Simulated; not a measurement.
# A breaking trace: O, between In atomic chains, part 2 of 4

When does the contact break, and what does it conduct before?

DFT PBE, plane waves, PAW; relaxation of a junction, electrodes held but for their tips (the session's first sound run).

So far. Step 2 (Relaxing the junction, displacement 0 Å): The largest force component on a free atom ends at 0.004 eV/Å, under the limit of 0.07. The apex atoms end 3.98 Å apart, and their nearest bridge atoms lie at 1.99 Å (In–O) and 1.99 Å (In–O).

## (3) The open system, displacement 0 Å

This step: DFT PBE, plane waves, PAW; transmission of a junction between electrodes.

The cell is now read as a scatterer between two semi-infinite leads, named by two sites one period apart. The scattering states in its self-consistent potential are matched to the leads' states at each energy. One point across is taken, as for a wire in vacuum.

Contents of input.yaml:

```yaml
crystal:
  lattice:
    - [7.0, 0.0, 0.0]
    - [0.0, 7.0, 0.0]
    - [0.0, 0.0, 35.302]
  atoms:
    - { symbol: In, position: [0.5, 0.5, 1.0e-10] }
    - { symbol: In, position: [0.5, 0.5, 0.0807319701] }
    - { symbol: In, position: [0.5, 0.5, 0.1614639401] }
    - { symbol: In, position: [0.5, 0.5, 0.2421959096] }
    - { symbol: In, position: [0.5, 0.5, 0.3203755931], spin: 0.36 }
    - { symbol: In, position: [0.5, 0.5, 0.4032510782] }
    - { symbol: O, position: [0.5, 0.5, 0.4596340151] }
    - { symbol: In, position: [0.5, 0.5, 0.516016952] }
    - { symbol: In, position: [0.5, 0.5, 0.598892437], spin: 0.36 }
    - { symbol: In, position: [0.5, 0.5, 0.6770721206] }
    - { symbol: In, position: [0.5, 0.5, 0.7578040901] }
    - { symbol: In, position: [0.5, 0.5, 0.8385360601] }
    - { symbol: In, position: [0.5, 0.5, 0.9192680301] }
magnetization:
  spin_polarized: true
kpoints:
  mp_grid: { grid: [1, 1, 3] }
scf:
  occupations: { method: fermi_dirac, width: 0.05 }
hamiltonian:
  xc: pbe
output:
  transmission:
    leads: [[12, 0]]
    e_range: [-0.5, 0.5]
    de: 0.05
    kmesh: [1, 1]
    reduced_basis: true
  write_potential: true
  write_density: true
  volumetric_format: npy
basis:
  ecutwfc: "340 eV"
```

The run is started by

```bash
dft run input.yaml --threads 4 --pin off --max-ram 16384MiB --backend cpu --events-out ev --progress --plain --runs-dir out
```

Numbers of over 12 decimals in the logs are rounded to 6 here.

Output:

```text
[...]
Crystal: 13 atoms, lattice volume = 1729.798 Å³
Basis set: ecut = 340 eV, 24671 PW (Γ)
Bands: 98, of which v1, the nominal top of the filled ones, is band 81 counted from 1 (80 counted from 0)
Symmetry: 16 space group operations
[...]
k-points: 2 of 3
[...]
Starting moments: Σ|m| = 0.72 μB on 2 of 13 sites
[...]
SCF iter   1: F=—  HF=-67730.198206 eV  |F-HF|=—  |Δ(HF+E_count)|=         —  Δρ=1.28e-2 (↑1.28e-2 ↓1.25e-2)  dr2=1.62e1  dr2_m=1.44e-1  M=0.247 μB ∫|m|=0.311 μB  β_m=0.30  ethr=3.10e-3  ⟨swp⟩=5.0  Hψ=1282  notcnv=0
[...]
spin=Collinear: Resta preconditioning applied to the charge; magnetization (m = ρ↑ − ρ↓) channel mixes plain (no charge-response kernel on spin).
SCF iter   2: F=—  HF=-67726.811136 eV  |F-HF|=—  |Δ(HF+E_count)|=    3.39e0  Δρ=5.22e-3 (↑5.00e-3 ↓5.22e-3)  dr2=2.61e1  dr2_m=6.93e-2  M=0.436 μB ∫|m|=0.530 μB  β_m=0.30  ethr=3.10e-3  ⟨swp⟩=3.5  Hψ=926  notcnv=0  defer=12
[...]
SCF iter  27: F=-67726.102872 eV  HF=-67726.102872 eV  |F-HF|=2.33e-9  |Δ(HF+E_count)|=   1.78e-9  Δρ=1.79e-7 (↑1.51e-7 ↓1.79e-7)  dr2=4.20e-9  dr2_m=1.90e-10  M=0.257 μB ∫|m|=6.022 μB  ethr=6.97e-12  ⟨swp⟩=2.5  Hψ=740  notcnv=0
SCF 1 converged in 27 iterations: F = -67726.102872 eV  dr2 = 4.20e-9
[...]
transmission: 80 of 480 steps passed
transmission: 120 of 480 steps passed
[...]
transmission: 480 of 480 steps passed
WARN: The output density's exchange-correlation potential varies sharply where the density is thin. Do not read a vacuum level from v_tot or v_xc, or from such a field of the output density. On a cell that repeats whose density bears no net charge and no dipole along the vacuum's axis use v_es (v_loc + v_h of the components); under efield.dipole_correction with no amplitude use v_es + v_field, which holds any externa [...]
SCF converged after 27 iterations
Magnetization: 0.2566 μB (81.1283 up, 80.8717 down)
Absolute magnetization: 6.0942 μB (∫|ρ↑−ρ↓|, with the PAW one-centre terms)
[...]
Per-site moments (μB) at R_I (Å): [(-0.137090, 1.175625), (-0.138576, 1.175625), (-0.035074, 1.175625), (0.116332, 1.138458), (0.146862, 1.138458), (0.00690609, 0.821053), (0.010111, 0.821053), (0.00690609, 0.821053), (0.146862, 1.138458), (0.116332, 1.138458), (-0.035074, 1.175625), (-0.138576, 1.175625), (-0.137090, 1.175625)]
Free energy (F): -67726.102872 eV
[...]
Internal energy: -67726.023824 eV  (E = F + TS)
E sigma→0 (E₀):  -67726.063348 eV
Entropy (-TS):   -0.079047 eV (-6.081 meV/atom)
Fermi energy:    -0.682521 eV
[...]
--- Band table (eV) ---
  k-point 0 ↑: bands = [... 77 lower, -0.9590, -0.9590, -0.9235, -0.9235, -0.5456, -0.5456, -0.3566, -0.3566, ... 13 higher]
  k-point 1 ↑: bands = [... 77 lower, -0.9629, -0.9629, -0.9176, -0.9176, -0.5618, -0.5618, -0.3825, -0.3149, ... 13 higher]
  k-point 0 ↓: bands = [... 77 lower, -1.1173, -1.1173, -0.7988, -0.7988, -0.4885, -0.4885, -0.3197, -0.3197, ... 13 higher]
  k-point 1 ↓: bands = [... 77 lower, -1.1174, -1.0930, -0.7968, -0.7968, -0.5081, -0.5081, -0.3518, -0.2653, ... 13 higher]
--- Transmission ---
  basis      : 349 plane waves across, 40 finite elements along
  points     : 1, standing for a mesh of 1 x 1
  energies   : 21 from -0.500000 to 0.500000 eV about the Fermi level, 0.050000 eV apart; the leads are filled to 0.000000 eV, and channels, transmission and decay are at 0.000000 eV
  crystal 0  : In1, at the sites [12, 0], period 2.8500 Å, over 22.80 Å; its Hamiltonian steps by up to 119.5 meV: too much for a lead, lay more layers or, if its atoms are ordered, name the step of that order
    offset         : up to 0.0000 Å between an atom of the period and one for which it stands
    channels       : 3.000000e0 up, 3.000000e0 down
    conductance    : none, the energies end too early or step too widely for 300 K: set another output.transmission.e_range or a lower de, or, where they end at an eighth of basis.ecutwfc, a higher one
  junction   : crystal 0 to crystal 0, -1.42 to 31.03 Å
    transmission   : 5.403628e-1 up, 4.932316e-1 down
    error estimate : 5.183517e-5 up, 3.979556e-5 down from the reduction of the transverse basis, at the most 4.288933e-4 at 0.500000 eV
[...]
```

Run time: 31 s. Hardware: 4 threads of Arm Neoverse V2, shared host; peak memory 2.5 GiB; 1.9 min of CPU time.

Reading the cycles: dr2 is the Hartree energy of the density residual (eV), the measure of convergence; HF is the Harris–Foulkes estimate of the energy, which meets the free energy F at convergence.

This step gave:

- energy at zero smearing: -67726.0633 eV
- total moment: 0.2566 μB
- absolute moment: 6.094 μB
- transmission at the energy nearest the Fermi level, spin up: 0.5404
- transmission at the energy nearest the Fermi level, spin down: 0.4932
- channels at the energy nearest the Fermi level, spin up: 3
- channels at the energy nearest the Fermi level, spin down: 3
- step of the lead's Hamiltonian: 119.5 meV

Table of transmission by energy, zero at the Fermi level:

```
energy (eV)  spin up  spin down
     -0.500    0.523      0.452
     -0.450    0.528      0.457
     -0.400    0.533      0.462
     -0.350    0.536      0.466
     -0.300    0.538      0.471
     -0.250    0.539      0.475
     -0.200    0.540      0.478
     -0.150    0.540      0.482
     -0.100    0.539      0.486
     -0.050    0.538      0.489
      0.000    0.540      0.493
      0.050    0.549      0.499
      0.100    0.561      0.508
      0.150    0.583      0.526
      0.200    0.621      0.564
      0.250    0.682      0.640
      0.300    0.763      0.780
      0.350    0.844      0.985
      0.400    0.894       1.20
      0.450    0.900       1.33
      0.500    0.872       1.35
```

The open channels of the lead by energy, zero at the Fermi level:

| energy (eV) | spin up | spin down |
| --- | --- | --- |
| -0.500 | 1 | 3 |
| -0.450 | 1 | 3 |
| -0.400 | 1 | 3 |
| -0.350 | 1 | 3 |
| -0.300 | 1 | 3 |
| -0.250 | 1 | 3 |
| -0.200 | 1 | 3 |
| -0.150 | 1 | 3 |
| -0.100 | 1 | 3 |
| -0.050 | 1 | 3 |
| 0.000 | 3 | 3 |
| 0.050 | 3 | 3 |
| 0.100 | 3 | 3 |
| 0.150 | 3 | 3 |
| 0.200 | 3 | 3 |
| 0.250 | 3 | 3 |
| 0.300 | 3 | 3 |
| 0.350 | 3 | 3 |
| 0.400 | 3 | 3 |
| 0.450 | 3 | 3 |
| 0.500 | 3 | 3 |

The transmission at the computed energy nearest the Fermi level is 0.540 and 0.493 for spin up and down, with 3 spin-up and 3 spin-down channels open in the lead. The lead's Hamiltonian steps by 119.5 meV, which the program calls too much for a lead.

## (4) Relaxation of the scattering region, displacement 0.3 Å

This step: DFT PBE, plane waves, PAW; relaxation of a junction, electrodes held but for their tips.

The electrodes are moved to a displacement of 0.3 Å, starting from the last relaxed geometry, with the added length put in thirds behind each tip atom and into one gap between the tips; the free atoms then relax.

The cell differs from the one that the last finished run ended in (c 35.302 → 35.602 Å).

Contents of input.yaml:

```yaml
crystal:
  lattice:
    - [7.0, 0.0, 0.0]
    - [0.0, 7.0, 0.0]
    - [0.0, 0.0, 35.602]
  atoms:
    - { symbol: In, position: [0.5, 0.5, 0.0], spin: -0.2 }
    - { symbol: In, position: [0.5, 0.5, 0.080051683], spin: -0.23 }
    - { symbol: In, position: [0.5, 0.5, 0.160103365], spin: -0.06 }
    - { symbol: In, position: [0.5, 0.5, 0.240155047], spin: 0.26 }
    - { symbol: In, position: [0.5, 0.5, 0.31767595], spin: 0.36 }
    - { symbol: In, position: [0.5, 0.5, 0.402661917] }
    - { symbol: O, position: [0.5, 0.5, 0.458569743] }
    - { symbol: In, position: [0.5, 0.5, 0.517286401] }
    - { symbol: In, position: [0.5, 0.5, 0.602272367], spin: 0.36 }
    - { symbol: In, position: [0.5, 0.5, 0.67979327], spin: 0.26 }
    - { symbol: In, position: [0.5, 0.5, 0.759844952], spin: -0.06 }
    - { symbol: In, position: [0.5, 0.5, 0.839896635], spin: -0.23 }
    - { symbol: In, position: [0.5, 0.5, 0.919948317], spin: -0.2 }
magnetization:
  spin_polarized: true
kpoints:
  mp_grid: { grid: [1, 1, 1] }
scf:
  occupations: { method: fermi_dirac, width: 0.1 }
hamiltonian:
  xc: pbe
relax:
  constraints: [{ sites: [0, 1, 2, 3, 9, 10, 11, 12] }]
  f_tol: 0.07
  max_steps: 30
basis:
  ecutwfc: "340 eV"
```

Output:

```text
[...]
Crystal: 13 atoms, lattice volume = 1744.498 Å³
Basis set: ecut = 340 eV, 24871 PW (Γ), exchange–correlation on 90×90×432 points (8 copies of the dense FFT grid, shifted against one another)
Bands: 99, of which v1, the nominal top of the filled ones, is band 81 counted from 1 (80 counted from 0)
Symmetry: 8 space group operations
[...]
- { symbol: In, position: [0.5, 0.5, 0.318952] }
    - { symbol: In, position: [0.5, 0.5, 0.403627] }
    - { symbol: O, position: [0.5, 0.5, 0.459808] }
    - { symbol: In, position: [0.5, 0.5, 0.515964] }
    - { symbol: In, position: [0.5, 0.5, 0.600991] }
    - { symbol: In, position: [0.5, 0.5, 0.67979327] }
    - { symbol: In, position: [0.5, 0.5, 0.759844952] }
    - { symbol: In, position: [0.5, 0.5, 0.839896635] }
    - { symbol: In, position: [0.5, 0.5, 0.919948317] }
[key lines of the parts left out:]
SCF converged after 6 iterations
Magnetization: 1.0458 μB (81.5229 up, 80.4771 down)
Free energy (F): -67726.621356 eV
Fermi energy:    -0.688320 eV
```

The job ended after 24 s (4 threads; peak memory 1.3 GiB).

The steps of the relaxation:

| step | energy less that of the first step (eV) | largest force component (eV/Å) |
| --- | --- | --- |
| 1 | 0.0000 | 0.9938 |
| 2 | -0.0508 | 0.3995 |
| 3 | -0.0547 | 0.0370 |
| 4 | -0.0547 | 0.0370 |

Forces are held to the 8 operations that the run works with; a distortion that breaks them can't arise in this run.

The atoms that moved most (Å):

| atom | dx | dy | dz | length |
| --- | --- | --- | --- | --- |
| In8 | 0.000 | 0.000 | -0.047 | 0.047 |
| In9 | 0.000 | 0.000 | -0.046 | 0.046 |
| In5 | 0.000 | 0.000 | 0.045 | 0.045 |
| O7 | 0.000 | 0.000 | 0.044 | 0.044 |
| In6 | 0.000 | 0.000 | 0.034 | 0.034 |

By hand: the energy changes by -0.1311 eV over 0.30 Å, a mean force of -0.437 eV/Å × 1.602 = -0.70 nN, on the relaxations' thin mesh.

The largest force component on a free atom ends at 0.037 eV/Å, under the limit of 0.07. The apex atoms end 4.00 Å apart, and their nearest bridge atoms lie at 2.00 Å (In–O) and 2.00 Å (In–O).

## (5) Transmission between the leads, displacement 0.3 Å

This step: DFT PBE, plane waves, PAW; transmission of a junction between electrodes.

The transmission is computed for this geometry in the same way.

Contents of input.yaml:

```yaml
crystal:
  lattice:
    - [7.0, 0.0, 0.0]
    - [0.0, 7.0, 0.0]
    - [0.0, 0.0, 35.602]
  atoms:
    - { symbol: In, position: [0.5, 0.5, 0.0], spin: -0.2 }
    - { symbol: In, position: [0.5, 0.5, 0.080051683], spin: -0.23 }
    - { symbol: In, position: [0.5, 0.5, 0.160103365], spin: -0.06 }
    - { symbol: In, position: [0.5, 0.5, 0.240155047], spin: 0.26 }
    - { symbol: In, position: [0.5, 0.5, 0.3189524566], spin: 0.36 }
    - { symbol: In, position: [0.5, 0.5, 0.4036265807] }
    - { symbol: O, position: [0.5, 0.5, 0.4598079805] }
    - { symbol: In, position: [0.5, 0.5, 0.5159644297] }
    - { symbol: In, position: [0.5, 0.5, 0.6009914266], spin: 0.36 }
    - { symbol: In, position: [0.5, 0.5, 0.67979327], spin: 0.26 }
    - { symbol: In, position: [0.5, 0.5, 0.759844952], spin: -0.06 }
    - { symbol: In, position: [0.5, 0.5, 0.839896635], spin: -0.23 }
    - { symbol: In, position: [0.5, 0.5, 0.919948317], spin: -0.2 }
magnetization:
  spin_polarized: true
kpoints:
  mp_grid: { grid: [1, 1, 3] }
scf:
  occupations: { method: fermi_dirac, width: 0.05 }
hamiltonian:
  xc: pbe
output:
  transmission:
    leads: [[12, 0]]
    e_range: [-0.5, 0.5]
    de: 0.05
    kmesh: [1, 1]
    reduced_basis: true
  write_potential: true
  write_density: true
  volumetric_format: npy
basis:
  ecutwfc: "340 eV"
```

Output:

```text
[...]
Crystal: 13 atoms, lattice volume = 1744.498 Å³
Basis set: ecut = 340 eV, 24871 PW (Γ)
Bands: 99, of which v1, the nominal top of the filled ones, is band 81 counted from 1 (80 counted from 0)
Symmetry: 8 space group operations
[...]
k-points: 2 of 3 (time reversal used)
[...]
Starting moments: Σ|m| = 2.22 μB on 10 of 13 sites
[...]
SCF iter   1: F=—  HF=-67730.427123 eV  |F-HF|=—  |Δ(HF+E_count)|=         —  Δρ=1.32e-2 (↑1.32e-2 ↓1.30e-2)  dr2=1.79e1  dr2_m=3.23e-1  M=0.189 μB ∫|m|=0.750 μB  β_m=0.30  ethr=3.10e-3  ⟨swp⟩=5.0  Hψ=1297  notcnv=0
[...]
SCF iter  28: F=-67726.255576 eV  HF=-67726.255576 eV  |F-HF|=2.85e-9  |Δ(HF+E_count)|=   2.47e-8  Δρ=2.48e-7 (↑2.48e-7 ↓2.36e-7)  dr2=4.27e-9  dr2_m=2.55e-10  M=0.294 μB ∫|m|=5.890 μB  ethr=6.55e-12  ⟨swp⟩=3.0  Hψ=793  notcnv=0
SCF 1 converged in 28 iterations: F = -67726.255576 eV  dr2 = 4.27e-9
[...]
transmission: 82 of 492 steps passed
transmission: 123 of 492 steps passed
[...]
transmission: 492 of 492 steps passed
[...]
SCF converged after 28 iterations
Magnetization: 0.2944 μB (81.1472 up, 80.8528 down)
Absolute magnetization: 5.9603 μB (∫|ρ↑−ρ↓|, with the PAW one-centre terms)
[...]
Per-site moments (μB) at R_I (Å): [(-0.137428, 1.175625), (-0.136903, 1.175625), (-0.026890, 1.175625), (0.126971, 1.157205), (0.148842, 1.157205), (0.00571887, 0.825070), (0.00748382, 0.824704), (0.0055062, 0.824704), (0.147918, 1.157270), (0.128247, 1.157270), (-0.024766, 1.175625), (-0.136356, 1.175625), (-0.137640, 1.175625)]
Free energy (F): -67726.255576 eV
[...]
Internal energy: -67726.170086 eV  (E = F + TS)
E sigma→0 (E₀):  -67726.212831 eV
Entropy (-TS):   -0.085489 eV (-6.576 meV/atom)
Fermi energy:    -0.680303 eV
[...]
--- Band table (eV) ---
  k-point 0 ↑: bands = [... 77 lower, -0.9431, -0.9431, -0.9169, -0.9169, -0.5482, -0.5482, -0.3617, -0.3617, ... 14 higher]
  k-point 1 ↑: bands = [... 77 lower, -0.9482, -0.9482, -0.9099, -0.9099, -0.5640, -0.5640, -0.4757, -0.3211, ... 14 higher]
  k-point 0 ↓: bands = [... 77 lower, -1.1182, -1.1182, -0.7917, -0.7917, -0.4795, -0.4795, -0.3117, -0.3117, ... 14 higher]
  k-point 1 ↓: bands = [... 77 lower, -1.1183, -1.1183, -0.7901, -0.7901, -0.4975, -0.4975, -0.4402, -0.2598, ... 14 higher]
--- Transmission ---
  basis      : 349 plane waves across, 41 finite elements along
  points     : 1, standing for a mesh of 1 x 1
[...]
channels       : 3.000000e0 up, 3.000000e0 down
[...]
junction   : crystal 0 to crystal 0, -1.43 to 31.33 Å
    transmission   : 4.384314e-1 up, 4.010068e-1 down
[...]
```

It took 52 s on 4 threads; peak memory 2.3 GiB; 2.5 min of CPU time.

Numbers from this step:

| Quantity | Value |
| --- | --- |
| energy at zero smearing | -67726.2128 eV |
| total moment | 0.2944 μB |
| absolute moment | 5.960 μB |
| transmission at the energy nearest the Fermi level, spin up | 0.4384 |
| transmission at the energy nearest the Fermi level, spin down | 0.4010 |
| step of the lead's Hamiltonian | 120.8 meV |

Table of transmission by energy, zero at the Fermi level:

```csv
energy (eV),spin up,spin down
-0.500,0.460,0.389
-0.450,0.460,0.391
-0.400,0.459,0.392
-0.350,0.457,0.394
-0.300,0.454,0.395
-0.250,0.451,0.396
-0.200,0.448,0.397
-0.150,0.445,0.398
-0.100,0.441,0.398
-0.050,0.438,0.399
0.000,0.438,0.401
0.050,0.445,0.404
0.100,0.456,0.409
0.150,0.478,0.422
0.200,0.517,0.450
0.250,0.580,0.513
0.300,0.663,0.638
0.350,0.741,0.836
0.400,0.783,1.06
0.450,0.781,1.21
0.500,0.750,1.24
```

The transmission at the computed energy nearest the Fermi level is 0.438 and 0.401 for spin up and down, with 3 spin-up and 3 spin-down channels open in the lead. The lead's Hamiltonian steps by 120.8 meV, which the program calls too much for a lead.

## (6) Relaxation of the scattering region, displacement 0.6 Å

This step: DFT PBE, plane waves, PAW; relaxation of a junction, electrodes held but for their tips.

The electrodes are moved to a displacement of 0.6 Å, starting from the last relaxed geometry, with the added length put in thirds behind each tip atom and into one gap between the tips; the free atoms then relax.

The cell differs from the one that the last finished run ended in (c 35.602 → 35.902 Å).

Contents of input.yaml:

```yaml
crystal:
  lattice:
    - [7.0, 0.0, 0.0]
    - [0.0, 7.0, 0.0]
    - [0.0, 0.0, 35.902]
  atoms:
    - { symbol: In, position: [0.5, 0.5, 0.0], spin: -0.2 }
    - { symbol: In, position: [0.5, 0.5, 0.079382765], spin: -0.21 }
    - { symbol: In, position: [0.5, 0.5, 0.158765528] }
    - { symbol: In, position: [0.5, 0.5, 0.238148292], spin: 0.28 }
    - { symbol: In, position: [0.5, 0.5, 0.316287264], spin: 0.36 }
    - { symbol: In, position: [0.5, 0.5, 0.403039205] }
    - { symbol: O, position: [0.5, 0.5, 0.458751148] }
    - { symbol: In, position: [0.5, 0.5, 0.51722371] }
    - { symbol: In, position: [0.5, 0.5, 0.604325574], spin: 0.36 }
    - { symbol: In, position: [0.5, 0.5, 0.682468943], spin: 0.29 }
    - { symbol: In, position: [0.5, 0.5, 0.761851707] }
    - { symbol: In, position: [0.5, 0.5, 0.841234472], spin: -0.21 }
    - { symbol: In, position: [0.5, 0.5, 0.920617235], spin: -0.2 }
magnetization:
  spin_polarized: true
kpoints:
  mp_grid: { grid: [1, 1, 1] }
scf:
  occupations: { method: fermi_dirac, width: 0.1 }
hamiltonian:
  xc: pbe
relax:
  constraints: [{ sites: [0, 1, 2, 3, 9, 10, 11, 12] }]
  f_tol: 0.07
  max_steps: 30
basis:
  ecutwfc: "340 eV"
```

Output:

```text
[...]
Crystal: 13 atoms, lattice volume = 1759.198 Å³
Basis set: ecut = 340 eV, 25095 PW (Γ), exchange–correlation on 90×90×432 points (8 copies of the dense FFT grid, shifted against one another)
Bands: 99, of which v1, the nominal top of the filled ones, is band 81 counted from 1 (80 counted from 0)
Symmetry: 8 space group operations
[...]
- { symbol: In, position: [0.5, 0.5, 0.317217] }
    - { symbol: In, position: [0.5, 0.5, 0.404273] }
    - { symbol: O, position: [0.5, 0.5, 0.460263] }
    - { symbol: In, position: [0.5, 0.5, 0.516269] }
    - { symbol: In, position: [0.5, 0.5, 0.603391] }
    - { symbol: In, position: [0.5, 0.5, 0.682469] }
    - { symbol: In, position: [0.5, 0.5, 0.761851707] }
    - { symbol: In, position: [0.5, 0.5, 0.841234472] }
    - { symbol: In, position: [0.5, 0.5, 0.920617235] }
[key lines of the parts left out:]
SCF converged after 5 iterations
Magnetization: 1.1107 μB (81.5554 up, 80.4446 down)
Free energy (F): -67726.714525 eV
Fermi energy:    -0.686748 eV
```

Elapsed: 24 s, on 4 threads; peak memory 1.3 GiB.

Step by step:

| step | energy less that of the first step (eV) | largest force component (eV/Å) |
| --- | --- | --- |
| 1 | 0.0000 | 0.9745 |
| 2 | -0.0472 | 0.3817 |
| 3 | -0.0509 | 0.0217 |
| 4 | -0.0509 | 0.0219 |

The run keeps the 8 symmetry operations that it works with, so distortions that break them were not tested.

The atoms that moved most (Å):

```csv
atom,dx,dy,dz,length
O7,0.000,0.000,0.054,0.054
In6,0.000,0.000,0.044,0.044
In8,0.000,0.000,-0.034,0.034
In9,0.000,0.000,-0.034,0.034
In5,0.000,0.000,0.033,0.033
```

The largest force component on a free atom ends at 0.022 eV/Å, under the limit of 0.07. The apex atoms end 4.02 Å apart, and their nearest bridge atoms lie at 2.01 Å (In–O) and 2.01 Å (In–O).

(Continued in part 3 of 4.)

[Logs are printed without paths, hosts, clocks, repeated set-up lines and the standing remarks that a program may print on its own settings, such as how far it seeks lower states.]

[Hosts, paths, dates, database ids (printed as entryN), source tags and the programs' standing remarks are cut or masked in the printed files.]
